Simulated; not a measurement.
# GaAs/InP: band offsets and transmission through a thin layer, part 2 of 3

Is the second crystal in GaAs/InP a barrier for electrons, for holes, or both? The lead is GaAs zinc blende(111) and the layer set into it InP zinc blende(111), on a common net of side 4.214 Å (+3.6 % and +0.0 % against typed lattice constants near PBE's). Layer spacings come from each crystal relaxed along the normal on that net, and the joins take bond lengths estimated from both crystals. The first steps treat the bulk crystals alone. r2SCAN has lattice constants of its own, so the true strain differs.

r2SCAN DFT, plane waves, PAW files (the session's first sound run).

So far. Step 3 (The bulk crystal and its band edges, strain -0.0001 …): The searched edges give 0.892 eV, as on the mesh. Step 5 (Band edges, strain 0.0364, crystal GaAs zinc …): The searched edges give 0.260 eV, under the 0.399 eV of the mesh, which misses an edge.

## 6. T(E) of the stack, stack GaAs 10 / InP 2, barrier thickness 3.5 Å

This step: r2SCAN DFT, plane waves, PAW files; ballistic transmission by layer matching, the first crystal as both leads.

System of this step: GaAs (10) / InP (2). The cell holds 12 atoms: 5 As, 5 Ga, 1 P and 1 In. Its edges and angles: a = 4.214 Å, b = 4.214 Å, c = 19.413 Å, α = 90.0°, β = 90.0°, γ = 120.0°. Regions: 0: GaAs, 10 atoms (5 As and 5 Ga); 1: InP, 2 atoms (1 P and 1 In). The structure's axis is c.

The layer is set into the first crystal, whose middle serves as both leads. T(E) is solved over a window about the lead's gap, at the wavevectors (0, 0) and (-0.0469, 0.0234).

Input file input.yaml:

```yaml
crystal:
  lattice:
    - [4.214, 0.0, 0.0]
    - [-2.107, 3.6494310515, 0.0]
    - [0.0, 0.0, 19.4129969554]
  atoms:
    - { symbol: As, position: [0.0, 0.0, 0.0] }
    - { symbol: Ga, position: [0.3333333333, 0.6666666667, 0.0384816489] }
    - { symbol: As, position: [0.3333333333, 0.6666666667, 0.1650508297] }
    - { symbol: Ga, position: [0.6666666667, 0.3333333333, 0.2035324786] }
    - { symbol: As, position: [0.6666666667, 0.3333333333, 0.3301016595] }
    - { symbol: Ga, position: [0.0, 0.0, 0.3685833083] }
    - { symbol: As, position: [0.0, 0.0, 0.4951524892] }
    - { symbol: Ga, position: [0.3333333333, 0.6666666667, 0.5336341381] }
    - { symbol: As, position: [0.3333333333, 0.6666666667, 0.660203319] }
    - { symbol: Ga, position: [0.6666666667, 0.3333333333, 0.6986849678] }
    - { symbol: P, position: [0.6666666667, 0.3333333333, 0.8196860606] }
    - { symbol: In, position: [0.0, 0.0, 0.8625151051] }
kpoints:
  mp_grid: { grid: [8, 8, 1] }
scf:
  occupations: { method: fermi_dirac, width: 0.02585 }
  max_iter: 120
hamiltonian:
  xc: r2scan
output:
  eigenvalues: true
  transmission:
    leads: [[4, 6]]
    kpoints: [[0.0, 0.0], [-0.0469, 0.0234]]
    e_range: [-1.63, 2.17]
    de: 0.05
  write_potential: true
  write_density: true
  volumetric_format: npy
```

Started as:

```console
$ dft run input.yaml --threads 4 --pin off --max-ram 10240MiB --backend cpu --events-out ev --progress --plain --runs-dir out
```

It took 28 s on 4 threads of Arm Neoverse V2, shared host; peak memory 1.6 GiB.

Numbers from this step:

| Item | Value |
| --- | --- |
| free energy | -49649.9766 eV |
| Fermi energy | 6.977 eV |
| potential step in the lower lead | 15.6 meV |
| slowest decay in the lead, at its filling level | 0.0294 Å⁻¹ |

One spin. Table of transmission, mean over the listed wavevectors by energy, zero at the Fermi level:

```
energy (eV)  transmission, mean over the listed wavevectors
      -1.63                                            1.22
      -1.53                                            1.72
      -1.43                                            1.98
      -1.33                                            2.14
      -1.23                                            2.24
      -1.13                                            2.30
      -1.03                                            2.36
      -0.93                                            2.42
      -0.88                                            2.44
      -0.83                                            2.42
      -0.73                                            2.13
      -0.58                                            2.24
      -0.48                                            2.28
      -0.38                                            2.09
      -0.28                                           0.944
      -0.18                                           0.901
      -0.08                                           0.384
       0.02                                               0
       0.12                                               0
       0.22                                               0
       0.32                                           0.482
       0.42                                           0.490
       0.52                                           0.995
       0.62                                            1.01
       0.67                                            1.02
       0.72                                            1.02
       0.82                                            1.00
       0.92                                           0.958
       1.02                                           0.835
       1.12                                           0.420
       1.27                                               0
       1.37                                               0
       1.47                                               0
       1.57                                               0
       1.67                                               0
       1.77                                               0
       1.87                                               0
       1.97                                               0
       2.07                                               0
       2.17                                               0
```

Lower lead, k parallel (0, 0); values up to 1.5 1/Å, a degenerate pair printed once or twice; energies at which all values exceed this have no row. The Im kz of the slowest decaying states by energy, zero at the Fermi level:

```
energy (eV)  decay 1 (Å⁻¹)  decay 2 (Å⁻¹)  decay 3 (Å⁻¹)  decay 4 (Å⁻¹)
     -1.580         0.0968          0.841           1.12           1.31
     -1.380          0.792           1.10           1.30              -
     -1.180          0.740           1.09           1.29              -
     -0.980          0.686           1.08           1.28              -
     -0.780          0.628           1.06           1.27              -
     -0.580          0.566           1.05           1.25              -
     -0.380          0.496           1.03           1.24              -
     -0.180          0.164          0.416           1.01           1.23
      0.020         0.0294          0.239          0.315          0.997
      0.220        0.00578          0.156          0.284          0.980
      0.420          0.315          0.962           1.19              -
      0.620          0.337          0.943           1.17              -
      0.820          0.351          0.924           1.16              -
      1.020          0.361          0.904           1.14              -
      1.220         0.0990          0.366          0.883           1.12
      1.420          0.156          0.367          0.862           1.11
      1.620          0.189          0.365          0.839           1.09
      1.820          0.210          0.360          0.816           1.07
      2.020          0.225          0.351          0.791           1.06
```

Lower lead, k parallel (0, 0). Table of Re kz of states that move upwards by energy, zero at the Fermi level:

```
energy (eV)  channel 1 (Å⁻¹)  channel 2 (Å⁻¹)  channel 3 (Å⁻¹)
     -1.580           -0.206                -                -
     -1.380           -0.692           -0.692           -0.181
     -1.180           -0.555           -0.555           -0.157
     -0.980           -0.445           -0.445           -0.132
     -0.780           -0.345           -0.345           -0.106
     -0.580           -0.241           -0.241          -0.0787
     -0.380           -0.103           -0.103          -0.0494
     -0.180         -0.00624                -                -
      0.020                -                -                -
      0.220                -                -                -
      0.420           -0.752           0.0543                -
      0.620           -0.615           0.0941                -
      0.820           -0.507            0.140                -
      1.020           -0.395            0.205                -
      1.220                -                -                -
```

Lower lead, k parallel (-0.0469, 0.0234); values up to 1.5 1/Å, a degenerate pair printed once or twice; energies at which all values exceed this have no row. Im kz of the slowest decaying states against energy, zero at the Fermi level:

```
energy (eV)  decay 1 (Å⁻¹)  decay 2 (Å⁻¹)  decay 3 (Å⁻¹)  decay 4 (Å⁻¹)
      -1.63          0.122          0.900           1.13           1.13
      -1.48          0.865           1.12           1.12           1.31
      -1.33          0.829           1.11           1.11           1.30
      -1.18          0.792           1.10           1.10           1.30
      -1.03          0.754           1.09           1.09           1.29
      -0.88          0.714           1.08           1.08           1.28
      -0.73         0.0589          0.672           1.06           1.06
      -0.58         0.0981          0.628           1.05           1.05
      -0.43          0.122          0.581           1.04           1.04
      -0.28          0.141          0.141          0.530           1.03
      -0.13          0.203          0.203          0.474           1.01
       0.02         0.0328          0.244          0.244          0.410
       0.17         0.0512          0.275          0.275          0.333
       0.37         0.0457          0.184          0.305          0.305
       0.52          0.322          0.322          0.955          0.955
       0.67          0.335          0.335          0.940          0.940
       0.82          0.345          0.345          0.925          0.926
       0.97          0.352          0.352          0.910          0.910
       1.12          0.357          0.357          0.894          0.895
       1.27         0.0610         0.0611          0.359          0.359
       1.42          0.129          0.129          0.360          0.360
       1.57          0.165          0.165          0.359          0.360
       1.72          0.189          0.189          0.357          0.357
       1.87          0.206          0.206          0.353          0.353
       2.02          0.218          0.218          0.347          0.347
       2.17          0.226          0.226          0.339          0.339
```

Lower lead, k parallel (-0.0469, 0.0234). Re kz of states that move upwards against energy, zero at the Fermi level:

```
energy (eV)  channel 1 (Å⁻¹)  channel 2 (Å⁻¹)  channel 3 (Å⁻¹)
      -1.63           -0.749           -0.194                -
      -1.53           -0.846           -0.653           -0.179
      -1.43           -0.747           -0.581           -0.165
      -1.33           -0.675           -0.521           -0.149
      -1.23           -0.613           -0.467           -0.133
      -1.13           -0.558           -0.418           -0.115
      -1.03           -0.507           -0.372          -0.0940
      -0.93           -0.457           -0.328          -0.0683
      -0.83           -0.409           -0.286          -0.0243
      -0.73           -0.360           -0.244                -
      -0.58           -0.284           -0.182                -
      -0.48           -0.226           -0.138                -
      -0.38           -0.161          -0.0603                -
      -0.28           -0.106                -                -
      -0.18          -0.0693                -                -
      -0.08          -0.0338                -                -
       0.02                -                -                -
       0.12                -                -                -
       0.22                -                -                -
       0.32                -                -                -
       0.42                -                -                -
       0.52           -0.821           0.0133                -
       0.62           -0.724           0.0517                -
       0.72           -0.652           0.0782                -
       0.82           -0.591            0.104                -
       0.92           -0.534            0.130                -
       1.02           -0.479            0.160                -
       1.12           -0.420            0.197                -
       1.27                -                -                -
       1.37                -                -                -
       1.47                -                -                -
       1.57                -                -                -
       1.67                -                -                -
       1.77                -                -                -
       1.87                -                -                -
       1.97                -                -                -
       2.07                -                -                -
       2.17                -                -                -
```

At the listed wavevectors the lead's channels close after -0.08 eV and open again at +0.27 eV (grid energies). At +0.47 eV, 0.2 eV over the upper of these grid energies, the mean transmission is 0.50, and at -0.28 eV it is 0.94. In the worse lead the potential repeats within 16 meV, which the program lets pass.

## 7. Transmission through the layer, stack GaAs 10 / InP 4, barrier thickness 6.89 Å

System of this step: GaAs (10) / InP (4). The cell holds 14 atoms: 5 As, 5 Ga, 2 P and 2 In. Cell: a = 4.214 Å, b = 4.214 Å, c = 22.935 Å, α = 95.3°, β = 84.7°, γ = 120.0°. Regions: 0: GaAs, 10 atoms (5 As and 5 Ga); 1: InP, 4 atoms (2 P and 2 In). The structure's axis is c.

A thicker layer on the same net, with the same lead.

Input file input.yaml:

```yaml
crystal:
  lattice:
    - [4.214, 0.0, 0.0]
    - [-2.107, 3.6494310515, 0.0]
    - [2.107, -1.2164770172, 22.8053376345]
  atoms:
    - { symbol: As, position: [0.0, 0.0, 0.0] }
    - { symbol: Ga, position: [0.3224141917, 0.6775858083, 0.0327574248] }
    - { symbol: As, position: [0.2865002731, 0.7134997269, 0.1404991808] }
    - { symbol: Ga, position: [0.6089144648, 0.3910855352, 0.1732566056] }
    - { symbol: As, position: [0.5730005461, 0.4269994539, 0.2809983616] }
    - { symbol: Ga, position: [-0.1045852621, 0.1045852621, 0.3137557864] }
    - { symbol: As, position: [-0.1404991808, 0.1404991808, 0.4214975424] }
    - { symbol: Ga, position: [0.181915011, 0.818084989, 0.4542549671] }
    - { symbol: As, position: [0.1460010923, 0.8539989077, 0.5619967232] }
    - { symbol: Ga, position: [0.468415284, 0.531584716, 0.5947541479] }
    - { symbol: P, position: [0.4340813066, 0.5659186934, 0.6977560803] }
    - { symbol: In, position: [-0.2447380723, 0.2447380723, 0.7342142168] }
    - { symbol: P, position: [-0.2821693761, 0.2821693761, 0.8465081284] }
    - { symbol: In, position: [0.0390112451, 0.9609887549, 0.8829662648] }
kpoints:
  mp_grid: { grid: [8, 8, 1] }
scf:
  occupations: { method: fermi_dirac, width: 0.02585 }
  max_iter: 120
hamiltonian:
  xc: r2scan
output:
  eigenvalues: true
  transmission:
    leads: [[4, 6]]
    kpoints: [[0.0, 0.0], [-0.0469, 0.0234]]
    e_range: [-1.63, 2.17]
    de: 0.05
  write_potential: true
  write_density: true
  volumetric_format: npy
  elf: true
```

Elapsed: 60 s, on 4 threads; peak memory 2.2 GiB; 3.9 min of CPU time.

This step gave:

```
free energy                      : -56021.7096 eV
Fermi energy                     : 6.960 eV
potential step in the lower lead : 30.2 meV
```

One spin. Table of transmission, mean over the listed wavevectors by energy, zero at the Fermi level:

```
energy (eV)  transmission, mean over the listed wavevectors
      -1.63                                           0.999
      -1.53                                            1.04
      -1.43                                            1.35
      -1.33                                            1.79
      -1.23                                            2.27
      -1.13                                            2.66
      -1.03                                            2.78
      -0.93                                            2.64
      -0.83                                            2.25
      -0.73                                            1.98
      -0.58                                            1.92
      -0.48                                            1.82
      -0.38                                            1.31
      -0.28                                           0.806
      -0.18                                           0.361
      -0.08                                           0.264
       0.02                                               0
       0.12                                               0
       0.22                                           0.113
       0.32                                           0.383
       0.42                                           0.377
       0.52                                           0.800
       0.62                                           0.763
       0.72                                           0.709
       0.82                                           0.638
       0.92                                           0.538
       1.02                                           0.391
       1.12                                           0.176
       1.27                                               0
       1.37                                               0
       1.47                                               0
       1.57                                               0
       1.67                                               0
       1.77                                               0
       1.87                                               0
       1.97                                               0
       2.07                                               0
       2.17                                               0
```

Valence density in the ca plane at fractional y = 0.105, with atoms of Ga and As within 0.2 Å of it. It is the smooth field of the valence electrons, not physical close to the nuclei.

Ten steps, logarithmic in the rise over the least value, from '0' (0 e/Å³) to '9' (30 e/Å³), each cell a mean:
```
89731247752100000000000000111000001122210112
79731258972100000000000001233110011111100001
34311136752100000000000001355311112221000000
11100112321000000000000001455311122221000000
10000001111000000000000001244211122221000000
10000000111000001100000000111100112221000000
10000000011000011111000000000000011111000000
10000000011000112221000000000000001122110001
11000000111000012221000000000000001244321112
11100011111000001111000000000000001245421124
45311123321000000000000000000000001245421124
```
Columns run along c (16.0 Å, from fractional 0.30 to 1.00 of the cell), rows up along a (4.2 Å). Atoms in or near the plane, at fractional coordinates: Ga at (0.31, 0.90), As at (0.42, 0.86).

Electrostatic potential energy in the ca plane at fractional y = 0.105, with atoms of Ga and As within 0.2 Å of it. With pseudopotentials it is smooth inside the atoms' cores, unlike the true potential.

Ten even steps from '0' (-11 eV) to '9' (11 eV), each cell a mean:
```
21389999999999998300002622871589999999999998
34799999999999998400002625993389999999999997
88999999999999998620005732771389999999999986
99999999988889999875457873112689999999999987
99999999876678998888889998767899999999999997
99999999865578998778999999887789998888999998
99999999876678998778999999876678986557899999
67899999988789998888999999876568885225899999
02689999999999999887889999887778986335899999
72279999999999999753358987667889997667899999
94279999999999998500005762114799999888999999
```
Columns run along c (16.0 Å, from fractional 0.00 to 0.70 of the cell; values clipped at the 3rd and 97th percentile), rows up along a (4.2 Å). Atoms in or near the plane, at fractional coordinates: Ga at (0.31, 0.90), As at (0.42, 0.86).

ELF in the ca plane at fractional y = 0.105, with atoms of Ga and As within 0.2 Å of it. It is the smooth field of the valence electrons, not physical close to the nuclei.

Ten even steps from '0' (0.01) to '9' (0.87), each cell a mean:
```
00036863367620012221000012222213565322225776
00026852247630000000000122222225789853223566
21236863357620000000000122212237889996311235
43235677777620000000000122101227987897410012
65322367887410123331000122222237888997400000
75310135654322456764100012222225899997310001
65300012322234677886300012222113578753211234
75300013322235677887410012211001243222224566
64311245643224677887410122210000122222225776
32234567886322467776300012210000112211225874
11236776787510135654100012211101232211225874
```
Columns run along c (16.0 Å, from fractional 0.30 to 1.00 of the cell), rows up along a (4.2 Å). Atoms in or near the plane, at fractional coordinates: Ga at (0.31, 0.90), As at (0.42, 0.86).

At the listed wavevectors the lead's channels close after -0.08 eV and open again at +0.22 eV (grid energies). At +0.42 eV, 0.2 eV over the upper of these grid energies, the mean transmission is 0.38, and at -0.28 eV it is 0.81. In the worse lead the potential repeats within 30 meV, which the program flags as too much for a lead, so a field runs through the lead, as a polar stacking gives, or the lead is short.

(Part 2 of 3 ends here.)

[Logs are printed without paths, hosts, clocks, repeated set-up lines and the standing remarks that a program may print on its own settings, such as how far it seeks lower states.]

[Hosts, paths, dates, database ids (printed as entryN), source tags and the programs' standing remarks are cut or masked in the printed files.]
